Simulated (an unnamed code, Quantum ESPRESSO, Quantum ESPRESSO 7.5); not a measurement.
## The work function of Ca(111), 5 layers, one monolayer of H on top sites, level by level

How much energy does it take to lift an electron out of Ca(111), 5 layers, one monolayer of H on top sites, and how far do the settings matter?

Program: Quantum ESPRESSO 7.5. Level of theory: plane-wave DFT, PBE, GBRV ultrasoft pseudopotentials (geometry and cross-check by the unnamed code with PAW datasets; geometry under PBE). Results are calculated unless marked as measured.

## 1. The starting structure

The cell holds 6 atoms: 5 Ca and 1 H. Its edges and angles: a = 3.946 Å, b = 3.946 Å, c = 31.886 Å, α = 90.0°, β = 90.0°, γ = 60.0°. It derives from Ca. Vacuum lies along c.

## 2. Geometry from the unnamed code

A relaxation in the unnamed code fixes the structure of this slab for the runs on it.

The input, input.yaml:

```yaml
crystal:
  lattice:
    - [3.945655839, 0.0, 0.0]
    - [1.9728279195, 3.4170381912, 0.0]
    - [0.0, 0.0, 31.8864580083]
  atoms:
    - { symbol: Ca, position: [0.6666666667, 0.6666666667, 0.2602985881] }
    - { symbol: Ca, position: [0.0, 0.0, 0.3613325287] }
    - { symbol: Ca, position: [0.3333333333, 0.3333333333, 0.4623664692] }
    - { symbol: Ca, position: [0.6666666667, 0.6666666667, 0.5634004097] }
    - { symbol: Ca, position: [0.0, 0.0, 0.6644343502] }
    - { symbol: H, position: [0.0, 0.0, 0.7293521909] }
kpoints:
  mp_grid: { grid: [6, 6, 1] }
hamiltonian:
  xc: pbe
scf:
  occupations: { method: fermi_dirac, width: 0.1 }
  convergence: { dr2_threshold: 1.0e-08 }
efield:
  axis: 3
  dipole_correction: true
  ramp_position: 0.97
  ramp_width: 0.04
relax:
  f_tol: 0.01
  constraints: [{ sites: [0, 1, 2] }]
output:
  write_potential: true
  write_density: true
  volumetric_format: npy
```

Started as:

```sh
$ dft run input.yaml --threads 2 --pin off --max-ram 4096MiB --backend cpu --events-out ev --progress --plain --runs-dir out
```

Numbers of over 12 decimals in the logs are rounded to 6 here.

What it wrote:

```text
Engine: dft, aarch64-unknown-linux-gnu
Pseudopotentials: kind: paw
Pseudopotential: Ca, paw, valence charge 10, recommended cutoff 420 eV (normal), Ca.paw
Pseudopotential: H, paw, valence charge 1, recommended cutoff 420 eV (normal), H.paw
Functional definition: PBE
  parameter kappa = 0.804
  parameter beta = 0.066725
  exchange = pbe_x(kappa = kappa, mu = beta*pi^2/3)
  correlation = pbe_c(beta = beta)
Crystal: 6 atoms, lattice volume = 429.908 Å³
Basis set: ecut = 420 eV, 8519 PW (Γ), exchange–correlation on 54×54×432 points (8 copies of the dense FFT grid, shifted against one another)
Bands: 32, of which v1, the nominal top of the filled ones, is band 26 counted from 1 (25 counted from 0)
Symmetry: 6 space group operations
Space group: P3m1 (ITA 156), of the structure as read, at distance tolerance 7.5e-5 Å
k-points: 7 of 36 (time reversal used)
Non-local potential: Ca, projectors of the file, l = 0: 3, l = 1: 2, l = 2: 2
Non-local potential: H, projectors of the file, l = 0: 2, l = 1: 1
PAW form: soft (Blöchl's): semilocal exchange-correlation on the pseudo side does not see the compensation charge
PAW one-centre angular grid: Ca, 110 points (default); XC on 64 Gauss nodes
PAW one-centre angular grid: H, 110 points (default); XC on 64 Gauss nodes
Initial density: superposition of atomic densities (neutral atoms: chi_scale 0, normalization atom), corrected by the library's trained network
Initial wavefunctions: pseudopotential atomic-orbital guess
Functional: x = pbe(κ = 0.804, μ = 0.219515), c = pbe(β = 0.066725)
SCF iter   1: F=—  HF=-9098.597957 eV  |F-HF|=—  |Δ(HF+E_count)|=         —  Δρ=4.09e-3  dr2=2.66e0  ethr=1.77e-3  p=-0.295 e·Å  D=-1.24e-1 V/Å  ΔV_dip=3.96 eV  dr2_dipole=2.21e0  V_vac-E_F(+/−)=6.74/2.78 eV  ⟨swp⟩=14.6  Hψ=1521  notcnv=0  defer=1
efield: sawtooth ramp at fractional position 0.9700 (set: `efield.ramp_position`, or a place that a band, a saddle search or an elastic batch's reference lends), width 0.0400; the density the first Hamiltonian is built on has a dipole p = -0.295 e·Å; the dipole correction subtracts the counter field D = -1.24e-1 V/Å, which shifts the + side's vacuum level by +3.96 eV against the − side's; the planar-averaged density in the ramp window peaks in size at 2.2e-5 e/Å³
preconditioner: auto → LDOS  [metal: Δε(μ)=0.009 eV  Ē_g=1.976 eV  σ=0.100 eV  W_gap=0.02  n_scr=48 (ndim 8)  ℏωp=5.9 eV  f_vac=0.429  D(μ)=8.05/eV (n_scr^D=24)  β→1.0]
SCF iter   2: F=—  HF=-9098.564648 eV  |F-HF|=—  |Δ(HF+E_count)|=   3.33e-2  Δρ=1.46e-3  dr2=5.05e-2  ethr=1.77e-3  p=-0.299 e·Å  D=-1.26e-1 V/Å  ΔV_dip=4.02 eV  dr2_dipole=3.93e-2  V_vac-E_F(+/−)=6.95/2.93 eV  ⟨swp⟩=1.1  Hψ=281  notcnv=0
SCF iter   3: F=—  HF=-9098.564651 eV  |F-HF|=—  |Δ(HF+E_count)|=   3.05e-6  Δρ=7.79e-4  dr2=8.20e-3  ethr=9.90e-5  p=-0.301 e·Å  D=-1.27e-1 V/Å  ΔV_dip=4.04 eV  dr2_dipole=4.73e-3  V_vac-E_F(+/−)=6.99/2.95 eV  ⟨swp⟩=2.4  Hψ=337  notcnv=0
SCF iter   4: F=—  HF=-9098.564271 eV  |F-HF|=—  |Δ(HF+E_count)|=   3.80e-4  Δρ=3.17e-4  dr2=6.66e-4  ethr=1.61e-5  p=-0.299 e·Å  D=-1.26e-1 V/Å  ΔV_dip=4.02 eV  dr2_dipole=3.20e-5  V_vac-E_F(+/−)=6.99/2.97 eV  ⟨swp⟩=2.1  Hψ=341  notcnv=0
SCF iter   5: F=—  HF=-9098.564259 eV  |F-HF|=—  |Δ(HF+E_count)|=   1.27e-5  Δρ=4.67e-5  dr2=6.42e-5  ethr=1.31e-6  p=-0.299 e·Å  D=-1.26e-1 V/Å  ΔV_dip=4.01 eV  dr2_dipole=3.14e-5  V_vac-E_F(+/−)=6.99/2.98 eV  ⟨swp⟩=2.1  Hψ=388  notcnv=0
SCF iter   6: F=—  HF=-9098.564228 eV  |F-HF|=—  |Δ(HF+E_count)|=   3.11e-5  Δρ=1.92e-5  dr2=7.35e-6  ethr=1.26e-7  p=-0.298 e·Å  D=-1.26e-1 V/Å  ΔV_dip=4.01 eV  dr2_dipole=4.64e-6  V_vac-E_F(+/−)=6.99/2.98 eV  ⟨swp⟩=2.1  Hψ=370  notcnv=0
SCF iter   7: F=—  HF=-9098.564433 eV  |F-HF|=—  |Δ(HF+E_count)|=   2.05e-4  Δρ=7.43e-6  dr2=6.68e-7  ethr=1.44e-8  p=-0.298 e·Å  D=-1.26e-1 V/Å  ΔV_dip=4.01 eV  dr2_dipole=1.25e-7  V_vac-E_F(+/−)=6.99/2.99 eV  ⟨swp⟩=2.3  Hψ=366  notcnv=0
SCF iter   8: F=—  HF=-9098.564433 eV  |F-HF|=—  |Δ(HF+E_count)|=   1.71e-7  Δρ=1.86e-6  dr2=5.47e-8  ethr=1.31e-9  p=-0.298 e·Å  D=-1.26e-1 V/Å  ΔV_dip=4.01 eV  dr2_dipole=3.32e-8  V_vac-E_F(+/−)=6.99/2.99 eV  ⟨swp⟩=2.6  Hψ=366  notcnv=0
SCF iter   9: F=-9098.564433 eV  HF=-9098.564433 eV  |F-HF|=9.65e-9  |Δ(HF+E_count)|=   3.43e-8  Δρ=5.70e-7  dr2=8.60e-9  ethr=1.96e-11  p=-0.298 e·Å  D=-1.26e-1 V/Å  ΔV_dip=4.00 eV  dr2_dipole=8.65e-9  V_vac-E_F(+/−)=6.99/2.99 eV  ⟨swp⟩=10.4  Hψ=1549  notcnv=0
SCF 1 converged in 9 iterations: F = -9098.564433 eV  dr2 = 8.60e-9
  greatest PAW one-centre occupation: 0.996 electrons in one spin orbital (limit 2), on the Ca atom at site 0 (counted from 0), in its partial waves of l = 0
relax step   1: F+E_penalty+E_count = -9098.56443309 eV  Δ(F+E_penalty+E_count) = +0.000e0 eV  max|allowed force component| = 4.379e-1 eV/Å  Δτ_max = 0.0000 Å  (9 SCF iters, accepted)
Initial density: handed on by an earlier stage of this run
Initial wavefunctions: those handed on with the density
iter 1 solved again at ethr=4.80e-4 eV; its pass at ethr=3.10e-3 eV (dr2=2.45e-1 eV) is discarded
SCF iter   1: F=—  HF=-9098.601469 eV  |F-HF|=—  |Δ(HF+E_count)|=         —  Δρ=4.84e-3  dr2=5.16e-1  ethr=4.80e-4  p=-0.298 e·Å  D=-1.26e-1 V/Å  ΔV_dip=4.00 eV  dr2_dipole=2.85e-1  V_vac-E_F(+/−)=7.02/3.01 eV  ⟨swp⟩=1.0  Hψ=752  notcnv=0
efield: sawtooth ramp at fractional position 0.9700 (set: `efield.ramp_position`, or a place that a band, a saddle search or an elastic batch's reference lends), width 0.0400; the density the first Hamiltonian is built on has a dipole p = -0.298 e·Å; the dipole correction subtracts the counter field D = -1.26e-1 V/Å, which shifts the + side's vacuum level by +4.00 eV against the − side's; the planar-averaged density in the ramp window peaks in size at 8.4e-7 e/Å³
eigensolver tolerance schedule calibrated: the retry pair's looser diagonalisation under-reported the residual by θ = 0.53 (0.65/decade); ethr = c·dr2/N_el runs at the constant in force after the calibration composes with the one it found (an armed cap, an earlier calibration), c = 2.4e-3
preconditioner: auto → LDOS  [metal: Δε(μ)=0.081 eV  Ē_g=2.102 eV  σ=0.100 eV  W_gap=0.19  n_scr=48 (ndim 8)  ℏωp=5.9 eV  f_vac=0.430  D(μ)=7.12/eV (n_scr^D=16)  β→1.0]
SCF iter   2: F=—  HF=-9098.568448 eV  |F-HF|=—  |Δ(HF+E_count)|=   3.30e-2  Δρ=1.28e-3  dr2=2.97e-2  ethr=2.40e-5  p=-0.291 e·Å  D=-1.22e-1 V/Å  ΔV_dip=3.90 eV  dr2_dipole=1.29e-2  V_vac-E_F(+/−)=6.89/2.98 eV  ⟨swp⟩=3.0  Hψ=440  notcnv=0
[...]
SCF iter   5: F=—  HF=-9098.586657 eV  |F-HF|=—  |Δ(HF+E_count)|=   2.72e-5  Δρ=1.44e-5  dr2=3.12e-6  ethr=7.67e-8  p=-0.295 e·Å  D=-1.24e-1 V/Å  ΔV_dip=3.96 eV  dr2_dipole=1.97e-6  V_vac-E_F(+/−)=6.95/2.98 eV  ⟨swp⟩=2.0  Hψ=391  notcnv=0
SCF iter   6: F=—  HF=-9098.586860 eV  |F-HF|=—  |Δ(HF+E_count)|=   2.03e-4  Δρ=8.16e-6  dr2=5.10e-7  ethr=6.12e-9  p=-0.295 e·Å  D=-1.24e-1 V/Å  ΔV_dip=3.96 eV  dr2_dipole=6.34e-9  V_vac-E_F(+/−)=6.95/2.98 eV  ⟨swp⟩=2.1  Hψ=372  notcnv=0
SCF iter   7: F=—  HF=-9098.586860 eV  |F-HF|=—  |Δ(HF+E_count)|=   2.93e-8  Δρ=1.41e-6  dr2=8.86e-8  ethr=1.00e-9  p=-0.295 e·Å  D=-1.24e-1 V/Å  ΔV_dip=3.96 eV  dr2_dipole=5.39e-8  V_vac-E_F(+/−)=6.95/2.98 eV  ⟨swp⟩=2.1  Hψ=360  notcnv=0
SCF iter   8: F=—  HF=-9098.586860 eV  |F-HF|=—  |Δ(HF+E_count)|=   1.57e-8  Δρ=5.26e-7  dr2=1.23e-8  ethr=1.74e-10  p=-0.295 e·Å  D=-1.24e-1 V/Å  ΔV_dip=3.96 eV  dr2_dipole=7.55e-9  V_vac-E_F(+/−)=6.95/2.98 eV  ⟨swp⟩=1.6  Hψ=241  notcnv=0
SCF iter   9: F=-9098.586860 eV  HF=-9098.586860 eV  |F-HF|=2.07e-10  |Δ(HF+E_count)|=   3.57e-9  Δρ=1.46e-7  dr2=3.12e-10  ethr=1.96e-11  p=-0.295 e·Å  D=-1.24e-1 V/Å  ΔV_dip=3.96 eV  dr2_dipole=2.04e-10  V_vac-E_F(+/−)=6.95/2.98 eV  ⟨swp⟩=9.3  Hψ=1411  notcnv=0
SCF 3 converged in 9 iterations: F = -9098.586860 eV  dr2 = 3.12e-10
relax step   3: F+E_penalty+E_count = -9098.58685986 eV  Δ(F+E_penalty+E_count) = -1.853e-2 eV  max|allowed force component| = 7.870e-3 eV/Å  Δτ_max = 0.0529 Å  (9 SCF iters, accepted)
[...]
relax step   4: F+E_penalty+E_count = -9098.58702359 eV  Δ(F+E_penalty+E_count) = -1.637e-4 eV  max|allowed force component| = 3.040e-3 eV/Å  Δτ_max = 0.0169 Å  (7 SCF iters, accepted)
SCF iter   1: F=—  HF=-9098.586946 eV  |F-HF|=—  |Δ(HF+E_count)|=         —  Δρ=2.86e-4  dr2=1.47e-3  ethr=2.38e-5  p=-0.295 e·Å  D=-1.24e-1 V/Å  ΔV_dip=3.96 eV  dr2_dipole=4.94e-4  V_vac-E_F(+/−)=6.95/2.99 eV  ⟨swp⟩=3.9  Hψ=460  notcnv=0
efield: sawtooth ramp at fractional position 0.9700 (set: `efield.ramp_position`, or a place that a band, a saddle search or an elastic batch's reference lends), width 0.0400; the density the first Hamiltonian is built on has a dipole p = -0.295 e·Å; the dipole correction subtracts the counter field D = -1.24e-1 V/Å, which shifts the + side's vacuum level by +3.96 eV against the − side's; the planar-averaged density in the ramp window peaks in size at 1.4e-6 e/Å³
preconditioner: auto → LDOS  [metal: Δε(μ)=0.022 eV  Ē_g=2.042 eV  σ=0.100 eV  W_gap=0.06  n_scr=48 (ndim 8)  ℏωp=5.9 eV  f_vac=0.431  D(μ)=7.37/eV (n_scr^D=16)  β→1.0]
SCF iter   2: F=—  HF=-9098.586886 eV  |F-HF|=—  |Δ(HF+E_count)|=   5.98e-5  Δρ=1.25e-4  dr2=1.94e-4  ethr=2.88e-6  p=-0.295 e·Å  D=-1.24e-1 V/Å  ΔV_dip=3.96 eV  dr2_dipole=1.31e-5  V_vac-E_F(+/−)=6.95/2.98 eV  ⟨swp⟩=2.0  Hψ=334  notcnv=0
SCF iter   3: F=—  HF=-9098.586882 eV  |F-HF|=—  |Δ(HF+E_count)|=   4.13e-6  Δρ=6.64e-5  dr2=2.37e-5  ethr=3.81e-7  p=-0.295 e·Å  D=-1.24e-1 V/Å  ΔV_dip=3.96 eV  dr2_dipole=2.14e-6  V_vac-E_F(+/−)=6.95/2.98 eV  ⟨swp⟩=2.0  Hψ=286  notcnv=0
SCF iter   4: F=—  HF=-9098.586850 eV  |F-HF|=—  |Δ(HF+E_count)|=   3.14e-5  Δρ=2.24e-5  dr2=7.84e-6  ethr=4.65e-8  p=-0.295 e·Å  D=-1.24e-1 V/Å  ΔV_dip=3.96 eV  dr2_dipole=2.93e-6  V_vac-E_F(+/−)=6.95/2.98 eV  ⟨swp⟩=2.0  Hψ=292  notcnv=0
SCF iter   5: F=—  HF=-9098.587052 eV  |F-HF|=—  |Δ(HF+E_count)|=   2.02e-4  Δρ=7.37e-6  dr2=5.90e-7  ethr=1.54e-8  p=-0.295 e·Å  D=-1.24e-1 V/Å  ΔV_dip=3.96 eV  dr2_dipole=1.08e-7  V_vac-E_F(+/−)=6.95/2.98 eV  ⟨swp⟩=1.1  Hψ=225  notcnv=0
SCF iter   6: F=—  HF=-9098.587052 eV  |F-HF|=—  |Δ(HF+E_count)|=   3.40e-7  Δρ=1.44e-6  dr2=1.65e-8  ethr=1.16e-9  p=-0.295 e·Å  D=-1.24e-1 V/Å  ΔV_dip=3.96 eV  dr2_dipole=1.04e-11  V_vac-E_F(+/−)=6.95/2.98 eV  ⟨swp⟩=2.1  Hψ=279  notcnv=0
SCF iter   7: F=-9098.587052 eV  HF=-9098.587052 eV  |F-HF|=1.48e-9  |Δ(HF+E_count)|=   2.76e-8  Δρ=4.18e-7  dr2=8.82e-10  ethr=1.96e-11  p=-0.295 e·Å  D=-1.24e-1 V/Å  ΔV_dip=3.96 eV  dr2_dipole=2.91e-12  V_vac-E_F(+/−)=6.95/2.98 eV  ⟨swp⟩=10.6  Hψ=1503  notcnv=0
SCF 5 converged in 7 iterations: F = -9098.587052 eV  dr2 = 8.82e-10
relax step   5: F+E_penalty+E_count = -9098.58705222 eV  Δ(F+E_penalty+E_count) = -2.863e-5 eV  max|allowed force component| = 3.572e-5 eV/Å  Δτ_max = 0.0105 Å  (7 SCF iters, accepted)
NSCF: frozen V_eff on 7 k-points
the band table was solved once a step of the walk had ended and its energy, with any forces and stress, was formed, with the checks that follow a solve (1164 applications of the Hamiltonian). They found nothing against the state; the energy, forces and stress were not computed again (output.eigenvalues in the input reference)
WARN: The output density's exchange-correlation potential varies sharply where the density is thin. Do not read a vacuum level from v_tot or v_xc, or from such a field of the output density. On a cell that repeats whose density bears no net charge and no dipole along the vacuum's axis use v_es (v_loc + v_h of the components); under efield.dipole_correction with no amplitude use v_es + v_field, which holds any externa [...]
SCF converged after 7 iterations
Free energy (F): -9098.587052 eV
Harris-Foulkes:  -9098.587052 eV  (|F-HF|=1.48e-9)
Internal energy: -9098.354901 eV  (E = F + TS)
E sigma→0 (E₀):  -9098.470977 eV
Entropy (-TS):   -0.232151 eV (-38.692 meV/atom)
Fermi energy:    -0.074552 eV
Dipole field:    D = -0.124275 V/Å  (p = -0.295256 e·Å, saw-weighted, corrected)
Work function:   Φ+ = 6.9464 eV   Φ− = 2.9836 eV
Levels:          The Fermi level and band energies are counted from a zero that moves with the ramp; work functions are not
--- Per-component energies (eV) ---
  E_band       = -1129.050972
  E_kinetic    = 1389.981627
  E_local      = -26982.232673  (includes V_loc(G=0)·N_el)
  E_nonlocal   = 319.830301
  E_hartree    = 12663.865443
  E_xc         = -687.181275
  E_vxc        = -856.765517  (∫ρ·V_xc dr)
  E_paw        = -4291.679342  (= ΣΔE_a)
  E_vpaw       = -322.920512  (= ΣTr[D̂ρ^β])
  E_aug_tail   = -0.001129  (compensation charges beyond the density's cutoff)
  E_efield     = 0.018347  (sawtooth field / dipole correction)
  E_vefield    = -4.673421  (∫n·V_field dr)
  E_ewald      = 8489.043801
  E_smearing   = -0.232151  (= −TS)
  E_closure    = 0.000000  (closes the sum)
  Σ components = -9098.587052   (vs F -9098.587052, Δ=0.00e0)
--- Forces (eV/Å), atoms counted from 1 ---
  atom   1  Ca    -0.00000000     0.00000000     0.09022331
  atom   2  Ca     0.00000000     0.00000000    -0.04205859
  atom   3  Ca    -0.00000000     0.00000000    -0.04823533
  atom   4  Ca     0.00000000     0.00000000     0.00003293
  atom   5  Ca     0.00000000    -0.00000000     0.00003572
  atom   6  H     -0.00000000    -0.00000000     0.00000569
  max |Σ_I F_I| component: 3.73e-6 eV/Å
--- Band table (eV; the first three rows and the last of 7) ---
  k-point 0: bands = [... 22 lower, -2.9804, -2.2413, -1.5198, -0.7699, 0.0081, 0.6162, 1.1657, 1.6862, ... 2 higher]
  k-point 1: bands = [... 22 lower, -2.6083, -1.8900, -1.1999, -0.5758, 0.1361, 0.7187, 1.1631, 1.5169, ... 2 higher]
  k-point 2: bands = [... 22 lower, -1.6391, -1.0497, -0.5453, -0.0584, 0.4484, 0.5509, 0.7336, 0.7810, ... 2 higher]
  k-point 6: bands = [... 22 lower, -0.2162, -0.2121, -0.0798, 0.0171, 0.0606, 0.2805, 0.4300, 0.5460, ... 2 higher]
--- Relaxed structure (5 steps of the walk, 5 accepted, 0 SCFs on fresh bases) ---
  F+E_penalty+E_count = -9098.58705222 eV   max|allowed force component| = 3.572e-5 eV/Å
  atoms:
    - { symbol: Ca, position: [0.666667, 0.666667, 0.260299] }
    - { symbol: Ca, position: [0.0, 0.0, 0.361333] }
    - { symbol: Ca, position: [0.333333, 0.333333, 0.462366] }
    - { symbol: Ca, position: [0.666667, 0.666667, 0.561769] }
    - { symbol: Ca, position: [0, 0, 0.661968] }
    - { symbol: H, position: [0, 0, 0.724042] }
```

It took 19 s on 2 threads of Arm Neoverse V1, shared host; peak memory 0.5 GiB.

Step by step:

```csv
step,energy less that of the first step (eV),largest force component (eV/Å)
1,0.0000,0.4379
2,-0.0039,0.5050
3,-0.0224,0.0079
4,-0.0226,0.0030
5,-0.0226,0.0000
```

The atoms that moved most (Å):

| atom | dx | dy | dz | length |
| --- | --- | --- | --- | --- |
| H6 | 0.000 | 0.000 | -0.169 | 0.169 |
| Ca5 | 0.000 | 0.000 | -0.079 | 0.079 |
| Ca4 | 0.000 | 0.000 | -0.052 | 0.052 |

Final coordinates:

```xyz
6
Lattice="3.9457 0.0000 0.0000 1.9728 3.4170 0.0000 0.0000 0.0000 31.8865" Properties=species:S:1:pos:R:3
Ca    3.9457    2.2780    8.3000
Ca    0.0000    0.0000   11.5216
Ca    1.9728    1.1390   14.7432
Ca    3.9457    2.2780   17.9128
Ca    0.0000    0.0000   21.1078
H     0.0000    0.0000   23.0871
```

The relaxation lowers the energy by 4 meV an atom. Held were the atoms numbered 1, 2 and 3; the forces quoted are those on the free ones.

Numbers from this step:

| Property | Result |
| --- | --- |
| free energy | -9098.5871 eV |
| energy at zero smearing | -9098.4710 eV |
| smearing term TS | 0.2322 eV |
| Fermi energy | -0.07455 eV |
| symmetry operations | 6 |
| work function of the upper face | 6.946 eV |
| work function of the lower face | 2.984 eV |
| dipole along the normal | -0.2953 e·Å |

[end of part 1 of 6]

[Logs are printed without paths, hosts, clocks, repeated set-up lines and the standing remarks that a program may print on its own settings, such as how far it seeks lower states.]

[Hosts, paths, dates, database ids (printed as entryN), source tags and the programs' standing remarks are cut or masked in the printed files.]

[Maps of the electrostatic potential energy from the unnamed code leave out the sawtooth potential of an applied field or a dipole correction, so their vacuum need not be flat; planar profiles and work functions include it.]
